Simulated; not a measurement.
# Stack of 2H-NbOSe under Sc2CS2 MXene, shifted by a third of the diagonal in a perpendicular field, part 3 of 4

What dipole does a perpendicular field induce in the stack of 2H-NbOSe under Sc2CS2 MXene, shifted by a third of the diagonal? A positive field points along +c.

Plane-wave DFT, PBEsol-D3(BJ), built-in PAW.

So far, work function, upper face (eV): step 3 (atoms held, field 0) 6.78.

## (7) Atoms held, field -0.2 V/Å

The input, input.yaml:

```yaml
crystal:
  lattice:
    - [3.2204647139, 0.0, 0.0]
    - [-1.6102323569, 2.7890042542, 0.0]
    - [0.0, 0.0, 29.3272676013]
  atoms:
    - { symbol: Se, position: [0.3333333333, 0.6666666667, 0.3068816407] }
    - { symbol: Nb, position: [0.0, 0.0, 0.3688590563], spin: 0.18 }
    - { symbol: O, position: [0.3333333333, 0.6666666667, 0.4001059268], spin: 0.08 }
    - { symbol: S, position: [0.6666666667, 0.3333333333, 0.4847959351], spin: 0.01 }
    - { symbol: Sc, position: [0.0, 0.0, 0.5434204991] }
    - { symbol: C, position: [0.3333333333, 0.6666666667, 0.5883595195] }
    - { symbol: Sc, position: [0.6666666667, 0.3333333333, 0.6334983704] }
    - { symbol: S, position: [0.0, 0.0, 0.6931183593] }
magnetization:
  spin_polarized: true
kpoints:
  mp_grid: { grid: [18, 18, 1] }
  band_path:
    path: [[0, 0, 0], [0.5, 0, 0], [0.33333333, 0.33333333, 0], [0, 0, 0]]
    npoints: 16
hamiltonian:
  xc: pbesol
  dispersion: d3bj
scf:
  occupations: { method: fermi_dirac, width: 0.02585 }
  convergence: { dr2_threshold: 1.0e-10 }
efield:
  axis: 3
  dipole_correction: true
  ramp_position: 0.9574
  ramp_width: 0.0801
  amplitude: -0.2
output:
  write_potential: true
  write_density: true
  volumetric_format: npy
```

Run with:

```
$ dft run input.yaml --threads 4 --pin off --max-ram 12288MiB --backend cpu --events-out ev --progress --plain --runs-dir out
```

Numbers of over 12 decimals in the logs are rounded to 6 here.

The program printed:

```text
[...]
Crystal: 8 atoms, lattice volume = 263.414 Å³
Basis set: ecut = 420 eV, 5247 PW (Γ)
Bands: 45, of which v1, the nominal top of the filled ones, is band 37 counted from 1 (36 counted from 0)
Symmetry: 6 space group operations
k-points: 37 of 324 (time reversal used)
[...]
Starting moments: Σ|m| = 0.27 μB on 3 of 8 sites
[...]
k-point 0 ↑: bands = [... 33 lower, 2.3860, 2.3860, 2.9753, 3.4280, 3.4280, 4.3307, 4.7336, 4.7336, ... 4 higher]
  k-point 1 ↑: bands = [... 33 lower, 2.2477, 2.3570, 2.9137, 3.1122, 3.3107, 4.3827, 4.5861, 4.7659, ... 4 higher]
  k-point 2 ↑: bands = [... 33 lower, 1.9414, 2.2698, 2.3996, 2.6983, 3.0448, 4.2777, 4.3958, 4.7752, ... 4 higher]
  k-point 36 ↓: bands = [... 33 lower, 0.1153, 0.3177, 0.4177, 0.9539, 1.5995, 3.5523, 5.0334, 5.4016, ... 4 higher]
[key lines of the parts left out:]
SCF converged after 19 iterations
Magnetization: 0.6430 μB (36.8215 up, 36.1785 down)
Free energy (F): -16727.804214 eV
Fermi energy:    1.751855 eV
Dipole field:    D = -0.143570 V/Å  (p = -0.208997 e·Å, saw-weighted, corrected)
```

Elapsed: 28 s, on 4 threads of Intel Xeon 6975P-C (Granite Rapids), shared host; peak memory 1.4 GiB.

The dipole is -0.209 e·Å, -0.133 e·Å from its value without field.

## (8) Atoms held, field 0.35 V/Å

Edit input.yaml of step 7 so:

```diff
@@ -30,6 +30,8 @@
   dipole_correction: true
-  ramp_position: 0.9574
-  ramp_width: 0.0801
-  amplitude: -0.2
+  ramp_position: 0.9374
+  ramp_width: 0.1201
+  amplitude: 0.35
 output:
+  dos: { projected: true, e_range: [-6, 5] }
+  bader: true
   write_potential: true
@@ -37 +39,2 @@
   volumetric_format: npy
+  elf: true
```

The program printed:

```text
[...]
Crystal: 8 atoms, lattice volume = 263.414 Å³
Basis set: ecut = 420 eV, 5247 PW (Γ)
Bands: 45, of which v1, the nominal top of the filled ones, is band 37 counted from 1 (36 counted from 0)
Symmetry: 6 space group operations
k-points: 37 of 324 (time reversal used)
[...]
Starting moments: Σ|m| = 0.27 μB on 3 of 8 sites
[...]
0     Se     -0.6032     0.0006     0.0378
     1     Nb      1.7739     0.0001     0.4219
     2      O     -1.1314     0.0005     0.1412
     3      S     -0.7676     0.0003     0.0202
     4     Sc      1.6110     0.0006     0.0025
     5      C     -1.8010     0.0005     0.0005
     6     Sc      1.6143     0.0005     0.0001
     7      S     -0.6958     0.0003    -0.0020
  estimated error of the sums over rays = 8.0e-4 e
[key lines of the parts left out:]
SCF converged after 18 iterations
Magnetization: 0.6223 μB (36.8112 up, 36.1888 down)
Free energy (F): -16727.790174 eV
Fermi energy:    1.759027 eV
Dipole field:    D = 0.108564 V/Å  (p = 0.158038 e·Å, saw-weighted, corrected)
```

Wall time 39 s (4 threads); peak memory 1.4 GiB.

The dipole is 0.158 e·Å, 0.234 e·Å from its value without field.

## (9) Response, atoms held

This step: plane-wave DFT, PBEsol-D3(BJ), built-in PAW; response to a field along the normal, atoms held.

The dipoles give the slope, and the difference of two potentials shows where the field is screened.

This step gave:

* equivalent conductor thickness p/(ε₀AE): 13.44 Å
* distance between the outer atoms: 11.33 Å

Table of dipole of the cell by applied field:

```
applied field (V/Å)  dipole of the cell (e·Å)
             -0.200                    -0.209
             -0.100                    -0.142
              0.000                   -0.0756
              0.100                  -0.00887
              0.200                    0.0579
              0.350                     0.158
```

Total moment against applied field:

```
applied field (V/Å)  total moment (μB)
             -0.200              0.643
             -0.100              0.639
              0.000              0.636
              0.100              0.632
              0.200              0.628
              0.350              0.622
```

Local field over the applied field, running mean. From the potentials at -0.1 and 0.1 V/Å; running mean over 2.5 Å. Local field over applied field against z:

z (Å), local field over applied field and a bar from the least value:
```
      4.5      0.999 ##############################
      5.0      0.996 ##############################
      5.5      0.988 ##############################
      6.0      0.964 #############################
      6.5      0.905 ###########################
      7.0      0.789 ########################
      7.5      0.628 ###################
      8.0      0.450 ##############
      8.5      0.273 ########
      9.0      0.141 ####
      9.5      0.077 ###
     10.0      0.038 #
     10.5      0.021 #
     11.0      0.020 #
     11.5      0.010 #
     12.0     -0.010 
     12.5     -0.007 
     13.0     -0.002 
     13.5     -0.001 
     14.0      0.002 
     14.5      0.004 
     15.0      0.003 
     15.5      0.002 
     16.0      0.003 
     16.5      0.002 
     17.0      0.004 
     17.5      0.010 #
     18.0      0.010 #
     18.5     -0.001 
     19.0      0.000 
     19.5      0.022 #
     20.0      0.079 ###
     20.5      0.202 ######
     21.0      0.381 ############
     21.5      0.569 #################
     22.0      0.740 ######################
     22.5      0.876 ##########################
     23.0      0.953 #############################
     23.5      0.985 ##############################
     24.0      0.995 ##############################
     24.5      0.999 ##############################
     25.0      1.000 ##############################
```

Electrons, planar mean, per unit field. The induced electron density by z:

z (Å), induced electron density (e/Å³ per V/Å) and a bar from the least value:
```
      4.5    0.00000 ###############
      5.0    0.00002 ###############
      5.5    0.00005 ###############
      6.0    0.00016 ###############
      6.5    0.00047 #################
      7.0    0.00127 ####################
      7.5    0.00273 ###########################
      8.0    0.00348 ##############################
      8.5    0.00153 #####################
      9.0    0.00103 ###################
      9.5    0.00045 #################
     10.0   -0.00127 #########
     10.5    0.00039 ################
     11.0    0.00131 ####################
     11.5   -0.00059 ############
     12.0    0.00005 ###############
     12.5   -0.00002 ###############
     13.0   -0.00005 ##############
     13.5   -0.00008 ##############
     14.0    0.00004 ###############
     14.5    0.00000 ###############
     15.0   -0.00008 ##############
     15.5    0.00008 ###############
     16.0    0.00009 ###############
     16.5   -0.00010 ##############
     17.0   -0.00002 ###############
     17.5    0.00002 ###############
     18.0   -0.00030 #############
     18.5    0.00001 ###############
     19.0    0.00075 ##################
     19.5    0.00012 ###############
     20.0   -0.00133 #########
     20.5   -0.00119 #########
     21.0   -0.00308 #
     21.5   -0.00333 
     22.0   -0.00171 #######
     22.5   -0.00063 ############
     23.0   -0.00021 ##############
     23.5   -0.00006 ##############
     24.0   -0.00002 ###############
     24.5    0.00000 ###############
     25.0    0.00000 ###############
```

By hand: between -0.1 and 0.1 V/Å the dipole changes by 0.1334 e·Å, a slope of 0.6672 e·Å²/V. A perfect conductor of thickness t has p = ε₀AEt, so t = 180.95 × 0.6672 / 8.982 = 13.44 Å (e/ε₀ = 180.95 V·Å, A in Å²).

The induced dipole is that of a conductor 13.44 Å thick.

## (10) Field on, atoms free, field 0.1 V/Å

This step: plane-wave DFT, PBEsol-D3(BJ), built-in PAW.

Now the atoms may follow the field. A weak field makes forces of meV/Å to tens of meV/Å, so the force tolerance is set well below the usual one.

input.yaml, the sections that differ from step 8:

```yaml
kpoints:
  mp_grid: { grid: [12, 12, 1] }
efield:
  axis: 3
  dipole_correction: true
  ramp_position: 0.9574
  ramp_width: 0.0801
  amplitude: 0.1
relax:
  f_tol: 0.001
  max_steps: 60
output:
  write_potential: true
  write_density: true
  volumetric_format: npy
# crystal, magnetization, hamiltonian, scf: as in step 8
```

The program printed:

```text
[...]
Crystal: 8 atoms, lattice volume = 263.414 Å³
Basis set: ecut = 420 eV, 5247 PW (Γ), exchange–correlation on 48×48×400 points (8 copies of the dense FFT grid, shifted against one another)
Bands: 45, of which v1, the nominal top of the filled ones, is band 37 counted from 1 (36 counted from 0)
Symmetry: 6 space group operations
k-points: 19 of 144 (time reversal used)
[...]
Starting moments: Σ|m| = 0.27 μB on 3 of 8 sites
[...]
SCF iter   1: F=—  HF=-16729.959371 eV  |F-HF|=—  |Δ(HF+E_count)|=         —  Δρ=3.59e-2 (↑3.59e-2 ↓3.55e-2)  dr2=1.44e2  dr2_m=9.43e-3  M=0.102 μB ∫|m|=0.115 μB  β_m=0.48  ethr=3.10e-3  p=0.068 e·Å  D=4.67e-2 V/Å  ΔV_dip=-1.37 eV  dr2_dipole=4.45e1  V_vac-E_F(+/−)=8.63/7.37 eV  ⟨swp⟩=9.4  Hψ=7846  notcnv=0
[...]
SCF iter  23: F=-16727.756331 eV  HF=-16727.756331 eV  |F-HF|=3.57e-10  |Δ(HF+E_count)|=  3.93e-10  Δρ=1.36e-7 (↑1.21e-7 ↓1.36e-7)  dr2=2.85e-11  dr2_m=3.46e-11  M=0.597 μB ∫|m|=0.618 μB  ethr=1.00e-12  p=-0.009 e·Å  D=-6.42e-3 V/Å  ΔV_dip=0.19 eV  dr2_dipole=7.89e-12  V_vac-E_F(+/−)=7.40/4.57 eV  ⟨swp⟩=5.8  Hψ=8236  notcnv=0
SCF 1 converged in 23 iterations: F = -16727.756331 eV  dr2 = 2.85e-11
[...]
relax step   1: F+E_penalty+E_count = -16727.75633061 eV  Δ(F+E_penalty+E_count) = +0.000e0 eV  max|allowed force component| = 2.705e-2 eV/Å  Δτ_max = 0.0000 Å  (23 SCF iters, accepted)
[...]
SCF iter  11: F=-16727.756365 eV  HF=-16727.756365 eV  |F-HF|=1.35e-10  |Δ(HF+E_count)|=   1.62e-9  Δρ=4.00e-8 (↑3.59e-8 ↓4.00e-8)  dr2=1.31e-11  dr2_m=7.61e-13  M=0.596 μB ∫|m|=0.616 μB  ethr=1.00e-12  p=-0.009 e·Å  D=-6.39e-3 V/Å  ΔV_dip=0.19 eV  dr2_dipole=2.00e-12  V_vac-E_F(+/−)=7.39/4.57 eV  ⟨swp⟩=6.9  Hψ=8004  notcnv=0
SCF 2 converged in 11 iterations: F = -16727.756365 eV  dr2 = 1.31e-11
relax step   2: F+E_penalty+E_count = -16727.75636509 eV  Δ(F+E_penalty+E_count) = -3.448e-5 eV  max|allowed force component| = 9.786e-3 eV/Å  Δτ_max = 0.0034 Å  (11 SCF iters, accepted)
SCF iter   1: F=—  HF=-16727.756643 eV  |F-HF|=—  |Δ(HF+E_count)|=         —  Δρ=1.14e-4 (↑1.06e-4 ↓1.14e-4)  dr2=1.84e-4  dr2_m=1.04e-6  M=0.596 μB ∫|m|=0.617 μB  β_m=1.00  ethr=1.23e-5  p=-0.009 e·Å  D=-6.39e-3 V/Å  ΔV_dip=0.19 eV  dr2_dipole=1.71e-5  V_vac-E_F(+/−)=7.39/4.57 eV  ⟨swp⟩=2.3  Hψ=3039  notcnv=0  defer=91
[...]
SCF iter  12: F=-16727.756384 eV  HF=-16727.756384 eV  |F-HF|=5.82e-11  |Δ(HF+E_count)|=  1.78e-10  Δρ=2.54e-8 (↑2.54e-8 ↓2.13e-8)  dr2=7.88e-12  dr2_m=1.83e-13  M=0.596 μB ∫|m|=0.616 μB  ethr=1.00e-12  p=-0.009 e·Å  D=-6.39e-3 V/Å  ΔV_dip=0.19 eV  dr2_dipole=1.57e-12  V_vac-E_F(+/−)=7.39/4.57 eV  ⟨swp⟩=5.5  Hψ=8058  notcnv=0
SCF 3 converged in 12 iterations: F = -16727.756384 eV  dr2 = 7.88e-12
relax step   3: F+E_penalty+E_count = -16727.75638434 eV  Δ(F+E_penalty+E_count) = -1.926e-5 eV  max|allowed force component| = 4.674e-3 eV/Å  Δτ_max = 0.0032 Å  (12 SCF iters, accepted)
[...]
relax step   4: F+E_penalty+E_count = -16727.75638575 eV  Δ(F+E_penalty+E_count) = -1.405e-6 eV  max|allowed force component| = 1.482e-3 eV/Å  Δτ_max = 0.0009 Å  (10 SCF iters, accepted)
SCF iter   1: F=—  HF=-16727.756386 eV  |F-HF|=—  |Δ(HF+E_count)|=         —  Δρ=5.78e-6 (↑5.76e-6 ↓5.78e-6)  dr2=1.89e-6  dr2_m=2.36e-10  M=0.595 μB ∫|m|=0.616 μB  β_m=1.00  ethr=1.85e-9  p=-0.009 e·Å  D=-6.38e-3 V/Å  ΔV_dip=0.19 eV  dr2_dipole=1.76e-7  V_vac-E_F(+/−)=7.39/4.57 eV  ⟨swp⟩=3.0  Hψ=4620  notcnv=0  defer=98
[...]
SCF iter  11: F=-16727.756386 eV  HF=-16727.756386 eV  |F-HF|=7.28e-11  |Δ(HF+E_count)|=  3.64e-12  Δρ=1.85e-8 (↑1.46e-8 ↓1.85e-8)  dr2=4.92e-11  dr2_m=3.97e-14  M=0.595 μB ∫|m|=0.616 μB  ethr=1.00e-12  p=-0.009 e·Å  D=-6.38e-3 V/Å  ΔV_dip=0.19 eV  dr2_dipole=1.68e-11  V_vac-E_F(+/−)=7.39/4.57 eV  ⟨swp⟩=5.9  Hψ=6634  notcnv=0
SCF 5 converged in 11 iterations: F = -16727.756386 eV  dr2 = 4.92e-11
relax step   5: F+E_penalty+E_count = -16727.75638594 eV  Δ(F+E_penalty+E_count) = -1.930e-7 eV  max|allowed force component| = 4.719e-4 eV/Å  Δτ_max = 0.0001 Å  (11 SCF iters, accepted)
[...]
the band table was solved once a step of the walk had ended and its energy, with any forces and stress, was formed, with the checks that follow a solve (9155 applications of the Hamiltonian). They found nothing against the state; the energy, forces and stress were not computed again (output.eigenvalues in the input reference)
[...]
SCF converged after 11 iterations
Stability not checked: this state was not tested for a lower state beside it, because the mixer in use, unlike msr1, does not test its closes by its own steps (another_mixer; see scf.mixing.algorithm and scf.lower_state_search)
Magnetization: 0.5953 μB (36.7977 up, 36.2023 down)
Absolute magnetization: 0.6163 μB (∫|ρ↑−ρ↓|, with the PAW one-centre terms)
[...]
Per-site moments (μB) at R_I (Å): [(0.00226554, 1.072784), (0.190591, 0.854636), (0.090767, 0.854636), (0.013362, 1.044197), (0.00150508, 0.939830), (-0.00367394, 0.939830), (0.000182693, 0.941801), (0.00430104, 1.052283)]
Free energy (F): -16727.756386 eV
[...]
Internal energy: -16727.746735 eV  (E = F + TS)
E sigma→0 (E₀):  -16727.751560 eV
Entropy (-TS):   -0.009651 eV (-1.206 meV/atom)
Fermi energy:    1.749502 eV
Dipole field:    D = -0.006375 V/Å  (p = -0.009281 e·Å, saw-weighted, corrected)
Work function:   not extracted (applied field tilts the vacuum); planar V_es + V_field profile in the machine report
[...]
--- Forces (eV/Å), atoms counted from 1 ---
  atom   1  Se    -0.00000000    -0.00000000     0.00023682
  atom   2  Nb    -0.00000000    -0.00000000    -0.00047188
  atom   3  O      0.00000000    -0.00000000     0.00014676
  atom   4  S      0.00000000     0.00000000     0.00006962
  atom   5  Sc    -0.00000000    -0.00000000     0.00006906
  atom   6  C      0.00000000     0.00000000    -0.00032646
  atom   7  Sc     0.00000000     0.00000000     0.00037842
  atom   8  S     -0.00000000    -0.00000000    -0.00010218
  max |Σ_I F_I| component: 1.50e-7 eV/Å
--- Band table (eV; the first three rows and the last of 38) ---
  k-point 0 ↑: bands = [... 33 lower, 2.3965, 2.3965, 2.9849, 3.4496, 3.4496, 4.3656, 4.7204, 4.7204, ... 4 higher]
  k-point 1 ↑: bands = [... 33 lower, 2.1177, 2.3310, 2.7866, 2.8592, 3.2096, 4.4046, 4.4504, 4.7693, ... 4 higher]
  k-point 2 ↑: bands = [... 33 lower, 1.5268, 1.7706, 2.1397, 2.3334, 2.7810, 4.0193, 4.2106, 4.6661, ... 4 higher]
  k-point 18 ↓: bands = [... 33 lower, 0.1502, 0.3270, 0.4637, 0.9824, 1.5670, 3.5205, 4.9923, 5.4336, ... 4 higher]
--- Relaxed structure (5 steps of the walk, 5 accepted, 0 SCFs on fresh bases) ---
  F+E_penalty+E_count = -16727.75638594 eV   max|allowed force component| = 4.719e-4 eV/Å
  atoms:
    - { symbol: Se, position: [0.333333, 0.666667, 0.306948] }
[...]
- { symbol: O, position: [0.333333, 0.666667, 0.400117] }
    - { symbol: S, position: [0.666667, 0.333333, 0.484824] }
[...]
- { symbol: C, position: [0.333333, 0.666667, 0.588296] }
    - { symbol: Sc, position: [0.666667, 0.333333, 0.633476] }
    - { symbol: S, position: [-1.852092632399254e-17, -3.236429563826361e-17, 0.693030] }
```

Wall time 36 s (4 threads); peak memory 0.97 GiB.

Hardly anything moved in the relaxation; the energy changed by under 0.2 meV an atom.

Numbers from this step:

- energy at zero smearing: -16727.7516 eV
- total moment: 0.5953 μB
- site moments: 0.002266, 0.1906, 0.09077, 0.01336, 0.001505, -0.003674, 1.83e-4, 0.004301 μB
- dipole along the normal: -0.009281 e·Å

The relaxation took 5 steps and lowered the energy by 5.5e-5 eV; the largest force on the free atoms ends at 4.7e-4 eV/Å.

The dipole is -0.00928 e·Å, 0.0663 e·Å from its value without field.

## (11) Field on, atoms free, field -0.1 V/Å

The opposite sign, again from the field-free geometry; the difference of the two cancels what relaxes without a field.

Edit input.yaml of step 10 so:

```diff
@@ -29,3 +29,3 @@
   ramp_width: 0.0801
-  amplitude: 0.1
+  amplitude: -0.1
 relax:
```

The program printed:

```text
[...]
Crystal: 8 atoms, lattice volume = 263.414 Å³
Basis set: ecut = 420 eV, 5247 PW (Γ), exchange–correlation on 48×48×400 points (8 copies of the dense FFT grid, shifted against one another)
Bands: 45, of which v1, the nominal top of the filled ones, is band 37 counted from 1 (36 counted from 0)
Symmetry: 6 space group operations
[...]
atoms:
    - { symbol: Se, position: [0.333333, 0.666667, 0.306902] }
[...]
- { symbol: O, position: [0.333333, 0.666667, 0.400095] }
    - { symbol: S, position: [0.666667, 0.333333, 0.484826] }
[...]
- { symbol: C, position: [0.333333, 0.666667, 0.588331] }
    - { symbol: Sc, position: [0.666667, 0.333333, 0.633475] }
    - { symbol: S, position: [-1.8516289889031256e-17, -3.2368932073224744e-17, 0.693054] }
[key lines of the parts left out:]
SCF converged after 8 iterations
Magnetization: 0.6046 μB (36.8023 up, 36.1977 down)
Free energy (F): -16727.771587 eV
Fermi energy:    1.745311 eV
Dipole field:    D = -0.098043 V/Å  (p = -0.142723 e·Å, saw-weighted, corrected)
```

Wall time 35 s (4 threads); peak memory 0.95 GiB; 2.2 min of CPU time.

Hardly anything moved in the relaxation; the energy changed by under 0.2 meV an atom.

This step gave:

* energy at zero smearing: -16727.7668 eV
* total moment: 0.6046 μB
* site moments: 0.002305, 0.1938, 0.09150, 0.01314, 0.001552, -0.003224, 2.22e-4, 0.004651 μB
* dipole along the normal: -0.1427 e·Å

The relaxation took 5 steps and lowered the energy by 5.0e-5 eV; the largest force on the free atoms ends at 3.0e-4 eV/Å.

The dipole is -0.143 e·Å, -0.0671 e·Å from its value without field.

(Continued in part 4 of 4.)

[Logs are printed without paths, hosts, clocks, repeated set-up lines and the standing remarks that a program may print on its own settings, such as how far it seeks lower states.]

[Hosts, paths, dates, database ids (printed as entryN), source tags and the programs' standing remarks are cut or masked in the printed files.]

[Maps of the electrostatic potential energy from the program leave out the sawtooth potential of an applied field or a dipole correction, so their vacuum need not be flat; planar profiles and work functions include it.]
